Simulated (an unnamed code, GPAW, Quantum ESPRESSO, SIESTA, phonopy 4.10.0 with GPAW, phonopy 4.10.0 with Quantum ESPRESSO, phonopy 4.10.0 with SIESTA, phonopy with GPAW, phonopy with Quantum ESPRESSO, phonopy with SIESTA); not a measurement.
# TlBiS3 (Pm-3m): modes at Γ in several programs

Is this structure of TlBiS3 (Pm-3m) stable at the zone centre, and do the programs agree?

Program: Quantum ESPRESSO 7.5. Level of theory: DFT LDA, scalar-relativistic, plane waves, JTH PAW pseudopotentials (first level). Results are calculated unless marked as measured.

Report form: the programs' logs are mostly left out.

The structure was built from a prototype and need not be the compound's stable phase.

## 1. Starting point

The structure is cubic, space group Pm-3m (No. 221). The conventional cell has a = 5.096 Å, b = 5.096 Å, c = 5.096 Å, α = 90.00°, β = 90.00°, γ = 90.00°. Nearest to Tl lie 12 S at 3.60 Å. Nearest to Bi lie 6 S at 2.55 Å. Nearest to S lie 2 Bi at 2.55 Å. Farther neighbours and most contacts between anions are not listed.

Coordinates:

```cif
data_structure
_symmetry_space_group_name_H-M 'P 1'
_symmetry_Int_Tables_number 1
_cell_length_a 5.0960
_cell_length_b 5.0960
_cell_length_c 5.0960
_cell_angle_alpha 90.000
_cell_angle_beta 90.000
_cell_angle_gamma 90.000
_cell_volume 132.34
loop_
_atom_site_label
_atom_site_type_symbol
_atom_site_fract_x
_atom_site_fract_y
_atom_site_fract_z
_atom_site_occupancy
Tl1 Tl 0.00000 0.00000 0.00000 1
Bi2 Bi 0.50000 0.50000 0.50000 1
S3 S 0.50000 0.50000 0.00000 1
S4 S 0.50000 0.00000 0.50000 1
S5 S 0.00000 0.50000 0.50000 1
```

## 2. A first look

A cheap run with smearing and empty bands tells whether the crystal has a gap, which sets the smearing width and the k meshes later on.

This step: DFT LDA, scalar-relativistic, plane waves, PAW; PAW set soft_1 (unnamed code).

input.yaml reads:

```yaml
crystal:
  lattice:
    - [5.096, 0.0, 0.0]
    - [0.0, 5.096, 0.0]
    - [0.0, 0.0, 5.096]
  atoms:
    - { symbol: Tl, position: [0.0, 0.0, 0.0] }
    - { symbol: Bi, position: [0.5, 0.5, 0.5] }
    - { symbol: S, position: [0.5, 0.5, 0.0] }
    - { symbol: S, position: [0.5, 0.0, 0.5] }
    - { symbol: S, position: [0.0, 0.5, 0.5] }
kpoints:
  mp_grid: { grid: [4, 4, 4] }
hamiltonian:
  xc: lda
  pseudopotentials: { kind: paw, paw: { folder: soft_1 }, xc_functional: pbe }
scf:
  occupations: { method: gaussian, width: 0.1 }
output:
  forces: true
  stress: true
  eigenvalues: true
```

Started as:

```bash
$ dft run input.yaml --threads 4 --pin off --max-ram 9216MiB --backend cpu --events-out ev --progress --plain --runs-dir out
```

The job ended after 0.76 s (4 threads of Arm Neoverse V2, shared host; peak memory 0.38 GiB; 2.5 s of CPU time).

Numbers from this step:

| Item | Value |
| --- | --- |
| pressure | 0.5167 GPa |
| volume per atom | 26.47 Å³ |
| gap on the k-mesh | 0 eV |

No gap opens on this mesh, so smearing is kept; the start stands at 0.52 GPa.

## 3. The level's own cell, Quantum ESPRESSO LDA

A level has its own equilibrium cell, which is sought here; levels that aren't relaxed below take the first one's cell. Plane waves with JTH PAW potentials: the basis doesn't move with the atoms and converges with the cutoff.

This step: DFT LDA, scalar-relativistic, plane waves, JTH PAW pseudopotentials (Quantum ESPRESSO 7.5).

relax.py reads:

```python
import os
import numpy as np
from ase.io import read, write
from ase.calculators.espresso import Espresso, EspressoProfile
from ase.constraints import FixSymmetry
from ase.optimize import BFGS
from ase.filters import FrechetCellFilter

def calculator(label):
    return Espresso(profile=EspressoProfile(command='mpirun -n 4 pw.x -nk 4', pseudo_dir=os.path.abspath('pseudo')), directory=label,
                    pseudopotentials={'Tl': 'Tl.upf', 'Bi': 'Bi.upf', 'S': 'S.upf'}, kpts=(8, 8, 8),
                    input_data=dict(ecutwfc=54.0, ecutrho=270.0, occupations='smearing', smearing='fd', degauss=0.00735, conv_thr=1e-10,
                                    mixing_beta=0.7, electron_maxstep=200, tprnfor=True, tstress=True))

atoms = read('POSCAR')
atoms.set_constraint(FixSymmetry(atoms, symprec=1e-3))
atoms.calc = calculator('relax')
opt = BFGS(FrechetCellFilter(atoms), trajectory='relax.traj')
if not opt.run(fmax=0.002, steps=80):
    raise RuntimeError('relaxation not converged')
print('cell', atoms.cell.cellpar().round(4), 'volume per atom', round(atoms.get_volume() / len(atoms), 4))
```

POSCAR reads:

```
Tl Bi S 
 1.0000000000000000
     5.0960000000000001    0.0000000000000000    0.0000000000000000
     0.0000000000000000    5.0960000000000001    0.0000000000000000
     0.0000000000000000    0.0000000000000000    5.0960000000000001
 Tl  Bi  S  
   1   1   3
Direct
  0.0000000000000000  0.0000000000000000  0.0000000000000000
  0.5000000000000000  0.5000000000000000  0.5000000000000000
  0.5000000000000000  0.5000000000000000  0.0000000000000000
  0.5000000000000000  0.0000000000000000  0.5000000000000000
  0.0000000000000000  0.5000000000000000  0.5000000000000000
```

Started as:

```bash
$ python relax.py
```

Step by step:

| step | energy less that of the first step (eV) | volume (Å³) |
| --- | --- | --- |
| 1 | 0.0000 | 132.34 |
| 2 | -0.0011 | 132.51 |
| 3 | -0.0106 | 134.94 |
| 4 | -0.0105 | 134.84 |

| conventional cell, symmetrised | before | after | change |
| --- | --- | --- | --- |
| a (Å) | 5.096 | 5.128 | +0.6 % |
| b (Å) | 5.096 | 5.128 | +0.6 % |
| c (Å) | 5.096 | 5.128 | +0.6 % |
| volume (Å³/atom) | 26.47 | 26.97 | +1.9 % |

Final coordinates:

```cif
data_structure
_symmetry_space_group_name_H-M 'P 1'
_symmetry_Int_Tables_number 1
_cell_length_a 5.1279
_cell_length_b 5.1279
_cell_length_c 5.1279
_cell_angle_alpha 90.000
_cell_angle_beta 90.000
_cell_angle_gamma 90.000
_cell_volume 134.84
loop_
_atom_site_label
_atom_site_type_symbol
_atom_site_fract_x
_atom_site_fract_y
_atom_site_fract_z
_atom_site_occupancy
Tl1 Tl 0.00000 0.00000 0.00000 1
Bi2 Bi 0.50000 0.50000 0.50000 1
S3 S 0.50000 0.50000 0.00000 1
S4 S 0.50000 0.00000 0.50000 1
S5 S 0.00000 0.50000 0.50000 1
```

Numbers from this step:

- volume per atom: 26.97 Å³

The cutoff is raised for this step, since the stress converges more slowly than the forces and a low one would shrink the cell.

## 4. Forces on displaced atoms, Quantum ESPRESSO LDA (own cell)

At the zone centre all cells move alike, so single atoms of the unit cell are moved, by 0.03 Å along the few directions that symmetry leaves unlike.

forces.py reads:

```python
import os
import numpy as np
from ase.io import read, write
from ase.calculators.espresso import Espresso, EspressoProfile
from glob import glob

def calculator(label):
    return Espresso(profile=EspressoProfile(command='mpirun -n 4 pw.x -nk 4', pseudo_dir=os.path.abspath('pseudo')), directory=label,
                    pseudopotentials={'Tl': 'Tl.upf', 'Bi': 'Bi.upf', 'S': 'S.upf'}, kpts=(8, 8, 8),
                    input_data=dict(ecutwfc=40.0, ecutrho=200.0, occupations='smearing', smearing='fd', degauss=0.00735, conv_thr=1e-10,
                                    mixing_beta=0.7, electron_maxstep=200, tprnfor=True, tstress=False))

forces = []
for name in sorted(glob('POSCAR-*')):
    atoms = read(name, format='vasp')
    atoms.calc = calculator(name.replace('POSCAR', 'disp'))
    forces.append(atoms.get_forces())
    print(name, 'energy', round(atoms.get_potential_energy(), 6), 'eV  largest force', round(float(abs(forces[-1]).max()), 5), 'eV/A', flush=True)
np.save('forces.npy', np.array(forces))
```

POSCAR reads:

```
Tl Bi S 
 1.0000000000000000
     5.1278784000000011    0.0000000000000000    0.0000000000000000
     0.0000000000000000    5.1278784000000011    0.0000000000000000
     0.0000000000000000    0.0000000000000000    5.1278784000000011
 Tl  Bi  S  
   1   1   3
Direct
  0.0000000000000000  0.0000000000000000  0.0000000000000000
  0.5000000000000000  0.5000000000000000  0.5000000000000000
  0.5000000000000000  0.5000000000000000  0.0000000000000000
  0.5000000000000000  0.0000000000000000  0.5000000000000000
  0.0000000000000000  0.5000000000000000  0.5000000000000000
```

displace.py reads:

```python
import phonopy
from phonopy.interface.calculator import read_crystal_structure, write_supercells_with_displacements

cell, info = read_crystal_structure('POSCAR', interface_mode='vasp')
ph = phonopy.Phonopy(cell, supercell_matrix=[1, 1, 1], primitive_matrix='P')
ph.generate_displacements(distance=0.03)
write_supercells_with_displacements('vasp', ph.supercell, ph.supercells_with_displacements)
ph.save('phonopy_disp.yaml')
print(len(ph.supercells_with_displacements), 'displaced supercells of', len(ph.supercell), 'atoms')
```

Started as:

```bash
$ python displace.py
$ python forces.py
```

The largest force components lie between 0.015 and 0.19 eV/Å. The forces are taken at 40 Ry, well under the cutoff of the relaxation, so they carry a larger basis error.

## 5. Force constants by phonopy, Quantum ESPRESSO LDA (own cell)

Forces over shifts give the constants, symmetry fills in the rest, and the drift of the forces is removed so that the acoustic modes vanish at Γ.

phonons.py reads:

```python
import numpy as np
import phonopy

ph = phonopy.load('phonopy_disp.yaml', produce_fc=False, is_nac=False)
f = np.load('forces.npy')
ph.forces = f - f.mean(axis=1, keepdims=True)
ph.produce_force_constants()
ph.symmetrize_force_constants()
ph.run_qpoints([[0, 0, 0]])
print('THz', np.round(ph.qpoints.frequencies[0], 3))
ph.set_irreps([0, 0, 0], degeneracy_tolerance=0.05)
ph.show_irreps()
```

Started as:

```bash
$ python phonons.py
```

Numbers from this step:

- highest optical zone-centre mode (no LO-TO term): 261.4 cm⁻¹
- lowest optical zone-centre mode: -110.7 cm⁻¹

No LO-TO term; unit eigenvectors of the mass-weighted matrix. Modes at Γ, with each element's share of the kinetic energy (negative means imaginary):

| mode | frequency (cm⁻¹) | symmetry | Tl % | Bi % | S % |
| --- | --- | --- | --- | --- | --- |
| 1 | -110.7 | T1u | 3 | 11 | 86 |
| 2 | -110.7 | T1u | 3 | 11 | 86 |
| 3 | -110.7 | T1u | 3 | 11 | 86 |
| 4 | -97.7 | T2u | 0 | 0 | 100 |
| 5 | -97.7 | T2u | 0 | 0 | 100 |
| 6 | -97.7 | T2u | 0 | 0 | 100 |
| 7 | -23.3 | T1u | 57 | 37 | 6 |
| 8 | -23.3 | T1u | 57 | 37 | 6 |
| 9 | -23.3 | T1u | 57 | 37 | 6 |
| 10 | 0.0 | T1u | 40 | 41 | 19 |
| 11 | 0.0 | T1u | 40 | 41 | 19 |
| 12 | 0.0 | T1u | 40 | 41 | 19 |
| 13 | 261.4 | T1u | 0 | 11 | 89 |
| 14 | 261.4 | T1u | 0 | 11 | 89 |
| 15 | 261.4 | T1u | 0 | 11 | 89 |

Displacements in mode 1 (-110.7 cm⁻¹), the largest set to 1:
```
Tl1  0.00 -0.03 -0.10
Bi2  0.00 -0.06 -0.20
S3   0.00  0.32 -0.09
S4   0.00 -0.03  1.00
S5   0.00  0.32  1.00
```

Displacements in mode 14 (261.4 cm⁻¹), the largest set to 1:
```
Tl1  0.00  0.00  0.00
Bi2  0.00  0.05 -0.14
S3   0.00  0.01  1.00
S4   0.00 -0.33 -0.05
S5   0.00  0.01 -0.05
```

The lowest optical mode at Γ is imaginary, 111i cm⁻¹.

## 6. Forces on displaced atoms, GPAW LDA

Plane waves don't move with the atoms and converge with the cutoff; the PAW setups add fixed atomic parts.

This step: DFT LDA, scalar-relativistic, plane waves, GPAW PAW setups (GPAW 26.7.0).

forces.py reads:

```python
import os
import numpy as np
from ase.io import read, write
from gpaw import GPAW, PW, FermiDirac
from glob import glob
from ase.parallel import parprint, world

def calculator(label):
    return GPAW(mode=PW(500), xc='LDA', kpts={'size': (8, 8, 8), 'gamma': True}, occupations=FermiDirac(0.1),
                convergence={'forces': 1e-4, 'density': 1e-7}, maxiter=200, txt=label + '.txt')

forces = []
for name in sorted(glob('POSCAR-*')):
    atoms = read(name, format='vasp')
    atoms.calc = calculator(name.replace('POSCAR', 'disp'))
    forces.append(atoms.get_forces())
    parprint(name, 'energy', round(atoms.get_potential_energy(), 6), 'eV  largest force', round(float(abs(forces[-1]).max()), 5), 'eV/A', flush=True)
if world.rank == 0:
    np.save('forces.npy', np.array(forces))
```

POSCAR is that of step 4.

displace.py is that of step 4.

Started as:

```bash
$ python displace.py
$ mpirun -n 4 gpaw python forces.py
```

Numbers from this step:

| Property | Result |
| --- | --- |
| net force left over, by displaced cell | 1.00e-5, 3.00e-5, 3.00e-5 eV/Å |

The largest force components lie between 0.016 and 0.19 eV/Å.

## 7. Force constants by phonopy, GPAW LDA

phonons.py is that of step 5.

Started as:

```bash
$ python phonons.py
```

Numbers from this step:

```
highest optical zone-centre mode (no LO-TO term) : 257.6 cm⁻¹
lowest optical zone-centre mode                  : -110.9 cm⁻¹
```

No LO-TO term; unit eigenvectors of the mass-weighted matrix. The modes at Γ (shares of kinetic energy by element, %) (negative means imaginary):

| mode | frequency (cm⁻¹) | symmetry | Tl % | Bi % | S % |
| --- | --- | --- | --- | --- | --- |
| 1 | -110.9 | T1u | 3 | 11 | 87 |
| 2 | -110.9 | T1u | 3 | 11 | 87 |
| 3 | -110.9 | T1u | 3 | 11 | 87 |
| 4 | -97.8 | T2u | 0 | 0 | 100 |
| 5 | -97.8 | T2u | 0 | 0 | 100 |
| 6 | -97.8 | T2u | 0 | 0 | 100 |
| 7 | -24.2 | T1u | 57 | 38 | 5 |
| 8 | -24.2 | T1u | 57 | 38 | 5 |
| 9 | -24.2 | T1u | 57 | 38 | 5 |
| 10 | 0.0 | T1u | 40 | 41 | 19 |
| 11 | 0.0 | T1u | 40 | 41 | 19 |
| 12 | 0.0 | T1u | 40 | 41 | 19 |
| 13 | 257.6 | T1u | 0 | 11 | 89 |
| 14 | 257.6 | T1u | 0 | 11 | 89 |
| 15 | 257.6 | T1u | 0 | 11 | 89 |

The highest optical mode goes from 261 cm⁻¹ in the first level to 258 cm⁻¹ in the same cell.

## 8. The two compared: Quantum ESPRESSO LDA JTH PAW 40 (own cell) and GPAW LDA 500

Both runs label their modes, so like is set beside like.

Numbers from this step:

```yaml
root_mean_square_difference: 1.96 cm⁻¹
largest_difference: 3.81 cm⁻¹
```

Optical modes, paired by symmetry label. Frequencies side by side, by row:

| q (reciprocal lattice) | mode | Quantum ESPRESSO LDA JTH PAW 40 (own cell) (cm⁻¹) | GPAW LDA 500 (cm⁻¹) |
| --- | --- | --- | --- |
| 0 0 0 | 1 | -110.7 | -110.9 |
| 0 0 0 | 2 | -110.7 | -110.9 |
| 0 0 0 | 3 | -110.7 | -110.9 |
| 0 0 0 | 4 | -97.7 | -97.78 |
| 0 0 0 | 5 | -97.7 | -97.78 |
| 0 0 0 | 6 | -97.7 | -97.78 |
| 0 0 0 | 7 | -23.26 | -24.18 |
| 0 0 0 | 8 | -23.26 | -24.18 |
| 0 0 0 | 9 | -23.26 | -24.18 |
| 0 0 0 | 13 | 261.4 | 257.6 |
| 0 0 0 | 14 | 261.4 | 257.6 |
| 0 0 0 | 15 | 261.4 | 257.6 |

The largest difference on the solved modes is 3.8 cm⁻¹, 1.5 % of the first level's highest frequency, on a mode that goes from 261 to 258 cm⁻¹.

## 9. The level's own cell, SIESTA LDA SZP

A level has its own equilibrium cell, which is sought here; levels that aren't relaxed below take the first one's cell. Strictly confined atomic orbitals (SZP) keep the basis small; forces then carry an error of the basis and a ripple from the real-space grid.

This step: DFT LDA, numerical atomic orbitals (SZP), PseudoDojo norm-conserving pseudopotentials converted to PSML (SIESTA 5.4.2).

relax.py reads:

```python
import os
import numpy as np
from ase.io import read, write
from ase.units import Rydberg
from ase.calculators.siesta import Siesta
from ase.calculators.siesta.parameters import Species
from ase.constraints import FixSymmetry
from ase.optimize import BFGS
from ase.filters import FrechetCellFilter

def calculator(label):
    return Siesta(label='siesta', directory=label, command='mpirun -n 4 siesta < PREFIX.fdf > PREFIX.out', xc='PW92', basis_set='SZP',
                  energy_shift=0.002 * Rydberg, mesh_cutoff=800 * Rydberg, spin='non-polarized', pseudo_path=os.path.abspath('pseudo'), symlink_pseudos=True,
                  species=[Species(symbol=e, basis_set='SZP', pseudopotential=e + '.psml') for e in ['Tl', 'Bi', 'S']],
                  fdf_arguments={'kgrid.MonkhorstPack': ['8 0 0 0.0', '0 8 0 0.0', '0 0 8 0.0'], 'SCF.DM.Tolerance': 1e-6, 'MaxSCFIterations': 200, 'SCF.MustConverge': True,
                                 'ElectronicTemperature': '0.1 eV', 'SCF.Mixer.Weight': 0.2, 'SCF.Mixer.History': 8, 'Diag.ParallelOverK': True,
                                 'Grid.CellSampling': ['0.5 0.5 0.0', '0.5 0.0 0.5', '0.0 0.5 0.5']})

atoms = read('POSCAR')
atoms.set_constraint(FixSymmetry(atoms, symprec=1e-3))
atoms.calc = calculator('relax')
opt = BFGS(FrechetCellFilter(atoms), trajectory='relax.traj')
if not opt.run(fmax=0.002, steps=80):
    raise RuntimeError('relaxation not converged')
print('cell', atoms.cell.cellpar().round(4), 'volume per atom', round(atoms.get_volume() / len(atoms), 4))
```

POSCAR is that of step 6.

Started as:

```bash
$ python relax.py
```

Relaxation path:

| step | energy less that of the first step (eV) | volume (Å³) |
| --- | --- | --- |
| 1 | 0.0000 | 134.84 |
| 2 | -0.0158 | 135.56 |
| 3 | -0.1203 | 145.20 |
| 4 | -0.1212 | 146.16 |
| 5 | -0.1212 | 146.26 |

| conventional cell, symmetrised | before | after | change |
| --- | --- | --- | --- |
| a (Å) | 5.128 | 5.269 | +2.7 % |
| b (Å) | 5.128 | 5.269 | +2.7 % |
| c (Å) | 5.128 | 5.269 | +2.7 % |
| volume (Å³/atom) | 26.97 | 29.25 | +8.5 % |

Final coordinates:

```xyz
5
Lattice="5.2688 0.0000 0.0000 0.0000 5.2688 0.0000 0.0000 0.0000 5.2688" Properties=species:S:1:pos:R:3 pbc="T T T"
Tl    0.0000    0.0000    0.0000
Bi    2.6344    2.6344    2.6344
S     2.6344    2.6344    0.0000
S     2.6344    0.0000    2.6344
S     0.0000    2.6344    2.6344
```

Worked out from the results:

| Quantity | Value |
| --- | --- |
| volume per atom | 29.25 Å³ |

Its volume is 8.5 % above that of the first level, more than one functional should allow: the basis or the potentials of one of the two are at fault.

## 10. Forces on displaced atoms, SIESTA LDA SZP (own cell)

forces.py reads:

```python
import os
import numpy as np
from ase.io import read, write
from ase.units import Rydberg
from ase.calculators.siesta import Siesta
from ase.calculators.siesta.parameters import Species
from glob import glob

def calculator(label):
    return Siesta(label='siesta', directory=label, command='mpirun -n 4 siesta < PREFIX.fdf > PREFIX.out', xc='PW92', basis_set='SZP',
                  energy_shift=0.002 * Rydberg, mesh_cutoff=800 * Rydberg, spin='non-polarized', pseudo_path=os.path.abspath('pseudo'), symlink_pseudos=True,
                  species=[Species(symbol=e, basis_set='SZP', pseudopotential=e + '.psml') for e in ['Tl', 'Bi', 'S']],
                  fdf_arguments={'kgrid.MonkhorstPack': ['8 0 0 0.0', '0 8 0 0.0', '0 0 8 0.0'], 'SCF.DM.Tolerance': 1e-6, 'MaxSCFIterations': 200, 'SCF.MustConverge': True,
                                 'ElectronicTemperature': '0.1 eV', 'SCF.Mixer.Weight': 0.2, 'SCF.Mixer.History': 8, 'Diag.ParallelOverK': True,
                                 'Grid.CellSampling': ['0.5 0.5 0.0', '0.5 0.0 0.5', '0.0 0.5 0.5']})

forces = []
for name in sorted(glob('POSCAR-*')):
    atoms = read(name, format='vasp')
    atoms.calc = calculator(name.replace('POSCAR', 'disp'))
    forces.append(atoms.get_forces())
    print(name, 'energy', round(atoms.get_potential_energy(), 6), 'eV  largest force', round(float(abs(forces[-1]).max()), 5), 'eV/A', flush=True)
np.save('forces.npy', np.array(forces))
```

POSCAR reads:

```
Tl Bi S 
 1.0000000000000000
     5.2687529000000000    0.0000000000000000    0.0000000000000000
     0.0000000000000000    5.2687529000000000    0.0000000000000000
     0.0000000000000000    0.0000000000000000    5.2687529000000000
 Tl  Bi  S  
   1   1   3
Direct
  0.0000000000000000  0.0000000000000000  0.0000000000000000
  0.5000000000000000  0.5000000000000000  0.5000000000000000
  0.5000000000000000  0.5000000000000000  0.0000000000000000
  0.5000000000000000  0.0000000000000000  0.5000000000000000
  0.0000000000000000  0.5000000000000000  0.5000000000000000
```

displace.py is that of step 6.

Started as:

```bash
$ python displace.py
$ python forces.py
```

Worked out from the results:

```yaml
net_force_left_over_by_displaced_cell: 0, 1.00e-4, 5.00e-5 eV/Å
```

The largest force components lie between 0.015 and 0.18 eV/Å.

## 11. From forces to phonons, SIESTA LDA SZP (own cell)

phonons.py is that of step 7.

Started as:

```bash
$ python phonons.py
```

Worked out from the results:

```yaml
highest_optical_zone_centre_mode_no_lo_to_term: 248.7 cm⁻¹
lowest_optical_zone_centre_mode: -125.8 cm⁻¹
```

No LO-TO term; unit eigenvectors of the mass-weighted matrix. Modes at Γ, with each element's share of the kinetic energy (negative means imaginary):

| mode | frequency (cm⁻¹) | symmetry | Tl % | Bi % | S % |
| --- | --- | --- | --- | --- | --- |
| 1 | -125.8 | T1u | 2 | 12 | 86 |
| 2 | -125.8 | T1u | 2 | 12 | 86 |
| 3 | -125.8 | T1u | 2 | 12 | 86 |
| 4 | -118.8 | T2u | 0 | 0 | 100 |
| 5 | -118.8 | T2u | 0 | 0 | 100 |
| 6 | -118.8 | T2u | 0 | 0 | 100 |
| 7 | -26.0 | T1u | 58 | 36 | 6 |
| 8 | -26.0 | T1u | 58 | 36 | 6 |
| 9 | -26.0 | T1u | 58 | 36 | 6 |
| 10 | 0.0 | T1u | 40 | 41 | 19 |
| 11 | 0.0 | T1u | 40 | 41 | 19 |
| 12 | 0.0 | T1u | 40 | 41 | 19 |
| 13 | 248.7 | T1u | 0 | 11 | 89 |
| 14 | 248.7 | T1u | 0 | 11 | 89 |
| 15 | 248.7 | T1u | 0 | 11 | 89 |

Displacements in mode 3 (-125.8 cm⁻¹), the largest set to 1:
```
Tl1  0.00 -0.01 -0.08
Bi2 -0.01 -0.02 -0.21
S3   0.05  0.12 -0.13
S4   0.05 -0.02  1.00
S5  -0.01  0.12  1.00
```

Displacements in mode 13 (248.7 cm⁻¹), the largest set to 1:
```
Tl1  0.00  0.01 -0.01
Bi2  0.00  0.12 -0.14
S3   0.00  0.03  1.00
S4   0.00 -0.86 -0.03
S5   0.00  0.03 -0.03
```

The highest optical mode goes from 261 cm⁻¹ in the first level to 249 cm⁻¹, in a cell 8.5 % larger, which alone would push it that way.

(Part 1 of 2 ends here.)

[Host names and launcher messages were left out of these logs when they were recorded.]

[Logs are printed without paths, hosts, clocks, repeated set-up lines and the standing remarks that a program may print on its own settings, such as how far it seeks lower states.]

[Hosts, paths, dates, database ids (printed as entryN), source tags and the programs' standing remarks are cut or masked in the printed files.]
